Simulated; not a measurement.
# Simulated STM of 1T-MgF2 on Pd(111)

Aim: Tersoff-Hamann images and vacuum spectra of 1T-MgF2 on Pd(111).

Method: plane-wave DFT, PBE-D3(BJ), built-in PAW, in the first sound run; inputs show where later runs differ.

**1. The starting structure**

The cell holds 25 atoms: 16 Pd, 6 F and 3 Mg. Its edges and angles: a = 5.369 Å, b = 5.369 Å, c = 27.827 Å, α = 90.0°, β = 90.0°, γ = 120.0°. Vacuum lies along c.

**2. Relaxing the slab**

The structure is relaxed first, because levels and dipoles at a surface follow the positions of the outer atoms.

Contents of input.yaml:

```yaml
crystal:
  lattice:
    - [5.3693575035, 0.0, 0.0]
    - [-2.6846787517, 4.65, 0.0]
    - [0.0, 0.0, 27.8265320234]
  atoms:
    - { symbol: Pd, position: [0.0, 0.0, 0.3054638642] }
    - { symbol: Pd, position: [0.0, 0.5, 0.3054638642] }
    - { symbol: Pd, position: [0.5, 0.0, 0.3054638642] }
    - { symbol: Pd, position: [0.5, 0.5, 0.3054638642] }
    - { symbol: Pd, position: [0.33333333, 0.16666667, 0.3861743367] }
    - { symbol: Pd, position: [0.33333333, 0.66666667, 0.3861743367] }
    - { symbol: Pd, position: [0.83333333, 0.16666667, 0.3861743367] }
    - { symbol: Pd, position: [0.83333333, 0.66666667, 0.3861743367] }
    - { symbol: Pd, position: [0.16666667, 0.33333333, 0.4668848092] }
    - { symbol: Pd, position: [0.16666667, 0.83333333, 0.4668848092] }
    - { symbol: Pd, position: [0.66666667, 0.33333333, 0.4668848092] }
    - { symbol: Pd, position: [0.66666667, 0.83333333, 0.4668848092] }
    - { symbol: Pd, position: [0.0, 0.0, 0.5475952817] }
    - { symbol: Pd, position: [0.0, 0.5, 0.5475952817] }
    - { symbol: Pd, position: [0.5, 0.0, 0.5475952817] }
    - { symbol: Pd, position: [0.5, 0.5, 0.5475952817] }
    - { symbol: F, position: [0.5, 0.5, 0.6302502096] }
    - { symbol: F, position: [0.83333333, 0.16666667, 0.6302502096] }
    - { symbol: F, position: [0.16666667, 0.83333334, 0.6302502096] }
    - { symbol: Mg, position: [0.5, 0.16666667, 0.6623931727] }
    - { symbol: Mg, position: [0.83333333, 0.83333334, 0.6623931727] }
    - { symbol: Mg, position: [0.16666667, 0.5, 0.6623931727] }
    - { symbol: F, position: [0.5, 0.83333334, 0.6945361358] }
    - { symbol: F, position: [0.83333333, 0.5, 0.6945361358] }
    - { symbol: F, position: [0.16666667, 0.16666667, 0.6945361358] }
kpoints:
  mp_grid: { grid: [6, 6, 1] }
hamiltonian:
  xc: pbe
  dispersion: d3bj
scf:
  occupations: { method: fermi_dirac, width: 0.1 }
  convergence: { dr2_threshold: 1.0e-08 }
efield:
  axis: 3
  dipole_correction: true
  ramp_position: 0.97
  ramp_width: 0.06
relax:
  f_tol: 0.015
  max_steps: 90
  constraints: [{ sites: [0, 1, 2, 3, 4, 5, 6, 7] }]
output:
  write_potential: true
  write_density: true
  volumetric_format: npy
```

Launch:

```console
$ dft run input.yaml --threads 8 --pin off --max-ram 12288MiB --backend cpu --events-out ev --progress --plain --runs-dir out
```

Numbers of over 12 decimals in the logs are rounded to 6 here.

What it wrote:

```text
Engine: dft, aarch64-unknown-linux-gnu
Pseudopotentials: kind: paw
Pseudopotential: Pd, paw, valence charge 18, recommended cutoff 420 eV (normal), Pd.paw
Pseudopotential: F, paw, valence charge 7, recommended cutoff 420 eV (normal), F.paw
Pseudopotential: Mg, paw, valence charge 10, recommended cutoff 420 eV (normal), Mg.paw
Functional definition: PBE
  parameter kappa = 0.804
  parameter beta = 0.066725
  exchange = pbe_x(kappa = kappa, mu = beta*pi^2/3)
  correlation = pbe_c(beta = beta)
Crystal: 25 atoms, lattice volume = 694.759 Å³
Basis set: ecut = 420 eV, 13479 PW (Γ), exchange–correlation on 72×72×384 points (8 copies of the dense FFT grid, shifted against one another)
Bands: 216, of which v1, the nominal top of the filled ones, is band 180 counted from 1 (179 counted from 0)
Symmetry: 3 space group operations
Space group: P3 (ITA 143), of the structure as read, at distance tolerance 8.9e-5 Å
k-points: 8 of 36 (time reversal used)
Non-local potential: Pd, projectors of the file, l = 0: 2, l = 1: 2, l = 2: 2, l = 3: 1
Non-local potential: F, projectors of the file, l = 0: 2, l = 1: 2, l = 2: 1
Non-local potential: Mg, projectors of the file, l = 0: 3, l = 1: 2, l = 2: 1
PAW form: soft (Blöchl's): semilocal exchange-correlation on the pseudo side does not see the compensation charge
PAW one-centre angular grid: Pd, 590 points (default); XC on 64 Gauss nodes
PAW one-centre angular grid: F, 110 points (default); XC on 64 Gauss nodes
PAW one-centre angular grid: Mg, 110 points (default); XC on 64 Gauss nodes
Initial density: superposition of atomic densities (neutral atoms: chi_scale 0, normalization atom), corrected by the library's trained network
Initial wavefunctions: pseudopotential atomic-orbital guess
Functional: x = pbe(κ = 0.804, μ = 0.219515), c = pbe(β = 0.066725)
SCF iter   1: F=—  HF=-122206.415152 eV  |F-HF|=—  |Δ(HF+E_count)|=         —  Δρ=1.89e-2  dr2=3.62e1  ethr=1.77e-3  p=0.182 e·Å  D=4.75e-2 V/Å  ΔV_dip=-1.32 eV  dr2_dipole=1.23e1  V_vac-E_F(+/−)=3.43/4.75 eV  ⟨swp⟩=7.1  Hψ=7308  notcnv=0  defer=113
efield: sawtooth ramp at fractional position 0.9700 (set: `efield.ramp_position`, or a place that a band, a saddle search or an elastic batch's reference lends), width 0.0600; the density the first Hamiltonian is built on has a dipole p = 0.182 e·Å; the dipole correction subtracts the counter field D = 4.75e-2 V/Å, which shifts the + side's vacuum level by -1.32 eV against the − side's; the planar-averaged density in the ramp window peaks in size at 2.9e-5 e/Å³
preconditioner: auto → LDOS  [metal: Δε(μ)=0.024 eV  Ē_g=9.676 eV  σ=0.100 eV  W_gap=0.06  n_scr=176 (ndim 8)  ℏωp=20.3 eV  f_vac=0.519  D(μ)=30.88/eV (n_scr^D=294)  β→1.0]
SCF iter   2: F=—  HF=-122206.092567 eV  |F-HF|=—  |Δ(HF+E_count)|=   3.23e-1  Δρ=5.58e-3  dr2=9.99e-1  ethr=1.77e-3  p=0.181 e·Å  D=4.71e-2 V/Å  ΔV_dip=-1.31 eV  dr2_dipole=2.60e-1  V_vac-E_F(+/−)=3.97/5.28 eV  ⟨swp⟩=2.2  Hψ=2068  notcnv=0  defer=149
SCF iter   3: F=—  HF=-122206.101631 eV  |F-HF|=—  |Δ(HF+E_count)|=   9.06e-3  Δρ=3.80e-3  dr2=2.34e-1  ethr=2.77e-4  p=0.190 e·Å  D=4.95e-2 V/Å  ΔV_dip=-1.38 eV  dr2_dipole=5.35e-2  V_vac-E_F(+/−)=3.79/5.17 eV  ⟨swp⟩=2.1  Hψ=2298  notcnv=0  defer=154
SCF iter   4: F=—  HF=-122206.075702 eV  |F-HF|=—  |Δ(HF+E_count)|=   2.59e-2  Δρ=1.22e-3  dr2=3.67e-2  ethr=6.51e-5  p=0.197 e·Å  D=5.12e-2 V/Å  ΔV_dip=-1.42 eV  dr2_dipole=4.38e-6  V_vac-E_F(+/−)=3.85/5.28 eV  ⟨swp⟩=2.0  Hψ=2294  notcnv=0  defer=154
SCF iter   5: F=—  HF=-122206.074222 eV  |F-HF|=—  |Δ(HF+E_count)|=   1.48e-3  Δρ=7.16e-4  dr2=1.45e-2  ethr=1.02e-5  p=0.194 e·Å  D=5.05e-2 V/Å  ΔV_dip=-1.40 eV  dr2_dipole=1.67e-5  V_vac-E_F(+/−)=3.86/5.27 eV  ⟨swp⟩=1.9  Hψ=2316  notcnv=0  defer=152
SCF iter   6: F=—  HF=-122206.074136 eV  |F-HF|=—  |Δ(HF+E_count)|=   8.62e-5  Δρ=3.39e-4  dr2=1.90e-3  ethr=4.04e-6  p=0.195 e·Å  D=5.08e-2 V/Å  ΔV_dip=-1.41 eV  dr2_dipole=1.03e-4  V_vac-E_F(+/−)=3.85/5.27 eV  ⟨swp⟩=1.8  Hψ=1585  notcnv=0  defer=152
SCF iter   7: F=—  HF=-122206.074073 eV  |F-HF|=—  |Δ(HF+E_count)|=   6.29e-5  Δρ=9.52e-5  dr2=1.65e-4  ethr=5.27e-7  p=0.196 e·Å  D=5.09e-2 V/Å  ΔV_dip=-1.42 eV  dr2_dipole=2.34e-6  V_vac-E_F(+/−)=3.85/5.27 eV  ⟨swp⟩=1.9  Hψ=1643  notcnv=0  defer=152
SCF iter   8: F=—  HF=-122206.074137 eV  |F-HF|=—  |Δ(HF+E_count)|=   6.36e-5  Δρ=3.43e-5  dr2=1.57e-5  ethr=4.59e-8  p=0.196 e·Å  D=5.10e-2 V/Å  ΔV_dip=-1.42 eV  dr2_dipole=1.03e-6  V_vac-E_F(+/−)=3.85/5.27 eV  ⟨swp⟩=2.0  Hψ=2263  notcnv=0  defer=152
SCF iter   9: F=—  HF=-122206.075335 eV  |F-HF|=—  |Δ(HF+E_count)|=   1.20e-3  Δρ=1.92e-5  dr2=4.49e-6  ethr=4.36e-9  p=0.196 e·Å  D=5.10e-2 V/Å  ΔV_dip=-1.42 eV  dr2_dipole=4.38e-8  V_vac-E_F(+/−)=3.85/5.27 eV  ⟨swp⟩=2.5  Hψ=2978  notcnv=0  defer=149
SCF iter  10: F=—  HF=-122206.075335 eV  |F-HF|=—  |Δ(HF+E_count)|=   1.60e-7  Δρ=9.48e-6  dr2=1.64e-6  ethr=1.25e-9  p=0.196 e·Å  D=5.09e-2 V/Å  ΔV_dip=-1.42 eV  dr2_dipole=3.88e-8  V_vac-E_F(+/−)=3.85/5.27 eV  ⟨swp⟩=2.0  Hψ=2237  notcnv=0  defer=149
SCF iter  11: F=—  HF=-122206.075335 eV  |F-HF|=—  |Δ(HF+E_count)|=   4.40e-8  Δρ=5.14e-6  dr2=3.09e-7  ethr=4.55e-10  p=0.196 e·Å  D=5.09e-2 V/Å  ΔV_dip=-1.42 eV  dr2_dipole=3.67e-10  V_vac-E_F(+/−)=3.85/5.27 eV  ⟨swp⟩=2.0  Hψ=2200  notcnv=0  defer=149
SCF iter  12: F=—  HF=-122206.075335 eV  |F-HF|=—  |Δ(HF+E_count)|=   2.15e-7  Δρ=2.22e-6  dr2=1.45e-7  ethr=8.58e-11  p=0.196 e·Å  D=5.10e-2 V/Å  ΔV_dip=-1.42 eV  dr2_dipole=1.12e-8  V_vac-E_F(+/−)=3.85/5.27 eV  ⟨swp⟩=2.4  Hψ=2382  notcnv=0  defer=149
SCF iter  13: F=—  HF=-122206.075335 eV  |F-HF|=—  |Δ(HF+E_count)|=   1.87e-7  Δρ=9.99e-7  dr2=1.69e-8  ethr=4.03e-11  p=0.196 e·Å  D=5.10e-2 V/Å  ΔV_dip=-1.42 eV  dr2_dipole=1.31e-9  V_vac-E_F(+/−)=3.85/5.27 eV  ⟨swp⟩=2.0  Hψ=2167  notcnv=0  defer=149
SCF iter  14: F=-122206.075335 eV  HF=-122206.075335 eV  |F-HF|=1.21e-8  |Δ(HF+E_count)|=   9.20e-8  Δρ=3.45e-7  dr2=1.75e-9  ethr=2.78e-12  p=0.196 e·Å  D=5.10e-2 V/Å  ΔV_dip=-1.42 eV  dr2_dipole=1.57e-10  V_vac-E_F(+/−)=3.85/5.27 eV  ⟨swp⟩=8.5  Hψ=10005  notcnv=0
SCF 1 converged in 14 iterations: F = -122206.075335 eV  dr2 = 1.75e-9
  greatest PAW one-centre occupation: 1.000 electrons in one spin orbital (limit 2), on the Mg atom at site 21 (counted from 0), in its partial waves of l = 0
relax step   1: F+E_penalty+E_count = -122206.07533525 eV  Δ(F+E_penalty+E_count) = +0.000e0 eV  max|allowed force component| = 6.970e-1 eV/Å  Δτ_max = 0.0000 Å  (14 SCF iters, accepted)
Initial density: handed on by an earlier stage of this run
[...]
SCF iter   5: F=—  HF=-122206.841044 eV  |F-HF|=—  |Δ(HF+E_count)|=   1.09e-3  Δρ=9.56e-6  dr2=4.18e-6  ethr=8.35e-9  p=0.046 e·Å  D=1.20e-2 V/Å  ΔV_dip=-0.34 eV  dr2_dipole=1.09e-6  V_vac-E_F(+/−)=4.94/5.27 eV  ⟨swp⟩=2.1  Hψ=2306  notcnv=0  defer=161
SCF iter   6: F=—  HF=-122206.841045 eV  |F-HF|=—  |Δ(HF+E_count)|=   1.08e-6  Δρ=6.05e-6  dr2=5.24e-7  ethr=1.16e-9  p=0.046 e·Å  D=1.20e-2 V/Å  ΔV_dip=-0.34 eV  dr2_dipole=4.81e-8  V_vac-E_F(+/−)=4.94/5.27 eV  ⟨swp⟩=2.1  Hψ=2285  notcnv=0  defer=161
SCF iter   7: F=—  HF=-122206.841045 eV  |F-HF|=—  |Δ(HF+E_count)|=   4.40e-7  Δρ=3.35e-6  dr2=1.85e-7  ethr=1.46e-10  p=0.046 e·Å  D=1.20e-2 V/Å  ΔV_dip=-0.34 eV  dr2_dipole=1.16e-9  V_vac-E_F(+/−)=4.94/5.27 eV  ⟨swp⟩=2.2  Hψ=2252  notcnv=0  defer=161
SCF iter   8: F=—  HF=-122206.841045 eV  |F-HF|=—  |Δ(HF+E_count)|=   1.19e-7  Δρ=1.85e-6  dr2=6.79e-8  ethr=5.15e-11  p=0.046 e·Å  D=1.20e-2 V/Å  ΔV_dip=-0.34 eV  dr2_dipole=8.90e-11  V_vac-E_F(+/−)=4.94/5.27 eV  ⟨swp⟩=1.4  Hψ=1567  notcnv=0  defer=161
SCF iter   9: F=-122206.841046 eV  HF=-122206.841046 eV  |F-HF|=1.91e-8  |Δ(HF+E_count)|=   4.65e-8  Δρ=5.79e-7  dr2=5.80e-9  ethr=2.78e-12  p=0.046 e·Å  D=1.20e-2 V/Å  ΔV_dip=-0.34 eV  dr2_dipole=1.44e-15  V_vac-E_F(+/−)=4.94/5.27 eV  ⟨swp⟩=7.4  Hψ=10456  notcnv=0
SCF 7 converged in 9 iterations: F = -122206.841046 eV  dr2 = 5.80e-9
  greatest PAW one-centre occupation: 1.000 electrons in one spin orbital (limit 2), on the Mg atom at site 20 (counted from 0), in its partial waves of l = 0
relax step   7: F+E_penalty+E_count = -122206.84104552 eV  Δ(F+E_penalty+E_count) = -9.353e-4 eV  max|allowed force component| = 3.117e-3 eV/Å  Δτ_max = 0.0097 Å  (9 SCF iters, accepted)
NSCF: frozen V_eff on 8 k-points
the band table was solved once a step of the walk had ended and its energy, with any forces and stress, was formed, with the checks that follow a solve (8103 applications of the Hamiltonian). They found nothing against the state; the energy, forces and stress were not computed again (output.eigenvalues in the input reference)
WARN: The output density's exchange-correlation potential varies sharply where the density is thin. Do not read a vacuum level from v_tot or v_xc, or from such a field of the output density. On a cell that repeats whose density bears no net charge and no dipole along the vacuum's axis use v_es (v_loc + v_h of the components); under efield.dipole_correction with no amplitude use v_es + v_field, which holds any externa [...]
SCF converged after 9 iterations
Free energy (F): -122206.841046 eV
Harris-Foulkes:  -122206.841046 eV  (|F-HF|=1.91e-8)
Internal energy: -122205.832815 eV  (E = F + TS)
E sigma→0 (E₀):  -122206.336930 eV
Entropy (-TS):   -1.008230 eV (-40.329 meV/atom)
Fermi energy:    5.086876 eV
Dipole field:    D = 0.012041 V/Å  (p = 0.046232 e·Å, saw-weighted, corrected)
Work function:   Φ+ = 4.9354 eV   Φ− = 5.2704 eV
Levels:          The Fermi level and band energies are counted from a zero that moves with the ramp; work functions are not
--- Per-component energies (eV) ---
  E_band       = -7769.090320
  E_kinetic    = 9711.492428
  E_local      = -674621.096247  (includes V_loc(G=0)·N_el)
  E_nonlocal   = 4201.875356
  E_hartree    = 331406.582721
  E_xc         = -3270.981690
  E_vxc        = -4119.925079  (∫ρ·V_xc dr)
  E_paw        = -62087.989502  (= ΣΔE_a)
  E_vpaw       = -5756.963479  (= ΣTr[D̂ρ^β])
  E_aug_tail   = 0.016096  (compensation charges beyond the density's cutoff)
  E_efield     = 0.000278  (sawtooth field / dipole correction)
  E_vefield    = 2.350364  (∫n·V_field dr)
  E_ewald      = 272464.116527
  E_disp       = -9.848782  (pairwise vdW)
  E_smearing   = -1.008230  (= −TS)
  E_closure    = -0.000000  (closes the sum)
  Σ components = -122206.841046   (vs F -122206.841046, Δ=0.00e0)
--- Forces (eV/Å), atoms counted from 1 ---
  atom   1  Pd     0.00047002    -0.00034805    -0.42624022
  atom   2  Pd     0.00006641     0.00058107    -0.42624022
  atom   3  Pd    -0.00053643    -0.00023303    -0.42624022
  atom   4  Pd    -0.00000000     0.00000000    -0.42622219
  atom   5  Pd    -0.00045474     0.00260488     0.42430074
  atom   6  Pd     0.00248326    -0.00090862     0.42430074
  atom   7  Pd     0.00000000     0.00000000     0.43234151
  atom   8  Pd    -0.00202852    -0.00169626     0.42430074
  atom   9  Pd     0.00025923     0.00013865    -0.00091301
  atom  10  Pd    -0.00000000    -0.00000000    -0.00119640
  atom  11  Pd    -0.00024969     0.00015517    -0.00091301
  atom  12  Pd    -0.00000954    -0.00029382    -0.00091301
  atom  13  Pd     0.00003390    -0.00008345    -0.00031224
  atom  14  Pd     0.00005532     0.00007109    -0.00031224
  atom  15  Pd    -0.00008922     0.00001237    -0.00031224
  atom  16  Pd    -0.00000000    -0.00000000     0.00311736
  atom  17  F     -0.00000000     0.00000000    -0.00037873
  atom  18  F      0.00000000     0.00000000     0.00053999
  atom  19  F      0.00000000    -0.00000000     0.00095439
  atom  20  Mg     0.00059937    -0.00072929     0.00116792
  atom  21  Mg     0.00033190     0.00088371     0.00116792
  atom  22  Mg    -0.00093127    -0.00015442     0.00116792
  atom  23  F      0.00000041     0.00033543    -0.00105271
  atom  24  F      0.00029029    -0.00016807    -0.00105271
  atom  25  F     -0.00029070    -0.00016736    -0.00105271
  max |Σ_I F_I| component: 7.35e-6 eV/Å
--- Band table (eV; the first three rows and the last of 8) ---
  k-point 0: bands = [... 176 lower, 5.3281, 5.3885, 5.5214, 5.5214, 5.5214, 5.5563, 5.5563, 5.5606, ... 32 higher]
  k-point 1: bands = [... 176 lower, 5.1349, 5.1798, 5.1800, 5.2879, 5.3226, 5.3236, 5.3302, 5.8802, ... 32 higher]
  k-point 2: bands = [... 176 lower, 4.7651, 4.8609, 4.9937, 5.0270, 5.0611, 5.0651, 5.2143, 5.2829, ... 32 higher]
  k-point 7: bands = [... 176 lower, 4.8022, 4.8127, 4.8179, 4.8191, 4.9166, 4.9197, 4.9202, 5.0237, ... 32 higher]
--- Relaxed structure (7 steps of the walk, 7 accepted, 0 SCFs on fresh bases) ---
  F+E_penalty+E_count = -122206.84104552 eV   max|allowed force component| = 3.117e-3 eV/Å
  atoms:
    - { symbol: Pd, position: [0, -2.2944609420983487e-17, 0.3054638642] }
    - { symbol: Pd, position: [2.7755575615628914e-17, 0.500000, 0.3054638642] }
    - { symbol: Pd, position: [0.500000, -2.294460942138738e-17, 0.3054638642] }
    - { symbol: Pd, position: [0.500000, 0.500000, 0.3054638642] }
    - { symbol: Pd, position: [0.333333, 0.166667, 0.3861743367] }
    - { symbol: Pd, position: [0.333333, 0.666667, 0.3861743367] }
    - { symbol: Pd, position: [0.833333, 0.166667, 0.3861743367] }
    - { symbol: Pd, position: [0.833333, 0.666667, 0.3861743367] }
    - { symbol: Pd, position: [0.166830, 0.333455, 0.468724] }
    - { symbol: Pd, position: [0.166667, 0.833333, 0.468661] }
    - { symbol: Pd, position: [0.666545, 0.333375, 0.468724] }
    - { symbol: Pd, position: [0.666625, 0.833170, 0.468724] }
    - { symbol: Pd, position: [0.000123906, 9.705186632671634e-5, 0.551768] }
    - { symbol: Pd, position: [-9.70518663266362e-5, 0.500027, 0.551768] }
    - { symbol: Pd, position: [0.499973, -0.000123906, 0.551768] }
    - { symbol: Pd, position: [0.500000, 0.500000, 0.552143] }
    - { symbol: F, position: [0.500000, 0.500000, 0.656644] }
    - { symbol: F, position: [0.833333, 0.166667, 0.656921] }
    - { symbol: F, position: [0.166667, 0.833333, 0.656907] }
    - { symbol: Mg, position: [0.499992, 0.166580, 0.690218] }
    - { symbol: Mg, position: [0.833420, 0.833413, 0.690218] }
    - { symbol: Mg, position: [0.166587, 0.500008, 0.690218] }
    - { symbol: F, position: [0.499983, 0.832887, 0.724202] }
    - { symbol: F, position: [0.832904, 0.500017, 0.724202] }
    - { symbol: F, position: [0.167113, 0.167096, 0.724202] }
```

The job ended after 2.7 min (8 threads of Arm Neoverse V2, shared host; peak memory 5.4 GiB).

Relaxation path:

| step | energy less that of the first step (eV) | largest force component (eV/Å) |
| --- | --- | --- |
| 1 | 0.0000 | 0.6970 |
| 2 | -0.3933 | 0.3547 |
| 3 | -0.6047 | 0.1673 |
| 4 | -0.7256 | 0.0975 |
| 5 | -0.7645 | 0.0389 |
| 6 | -0.7648 | 0.0446 |
| 7 | -0.7657 | 0.0031 |

Forces are held to the 3 operations that the run works with; a distortion that breaks them can't arise in this run.

The atoms that moved most (Å):

| atom | dx | dy | dz | length |
| --- | --- | --- | --- | --- |
| F23 | 0.001 | -0.002 | 0.826 | 0.826 |
| F24 | -0.002 | 0.000 | 0.826 | 0.826 |
| F25 | 0.001 | 0.002 | 0.826 | 0.826 |
| Mg20 | 0.000 | 0.000 | 0.774 | 0.774 |
| Mg22 | 0.000 | 0.000 | 0.774 | 0.774 |
| Mg21 | 0.000 | 0.000 | 0.774 | 0.774 |
| F18 | 0.000 | 0.000 | 0.742 | 0.742 |
| F19 | 0.000 | 0.000 | 0.742 | 0.742 |

Numbers from this step:

| Quantity | Value |
| --- | --- |
| energy at zero smearing | -122206.3369 eV |
| work function, upper face | 4.935 eV |
| work function, lower face | 5.270 eV |
| dipole along the normal | 0.04623 e·Å |
| step between the vacuum levels | -0.3351 eV |

The relaxation took 7 steps and lowered the energy by 0.77 eV; the largest force on the free atoms ends at 0.0031 eV/Å.

The work function of the upper face is 4.94 eV.

[end of part 1 of 4]

[Logs are printed without paths, hosts, clocks, repeated set-up lines and the standing remarks that a program may print on its own settings, such as how far it seeks lower states.]

[Hosts, paths, dates, database ids (printed as entryN), source tags and the programs' standing remarks are cut or masked in the printed files.]
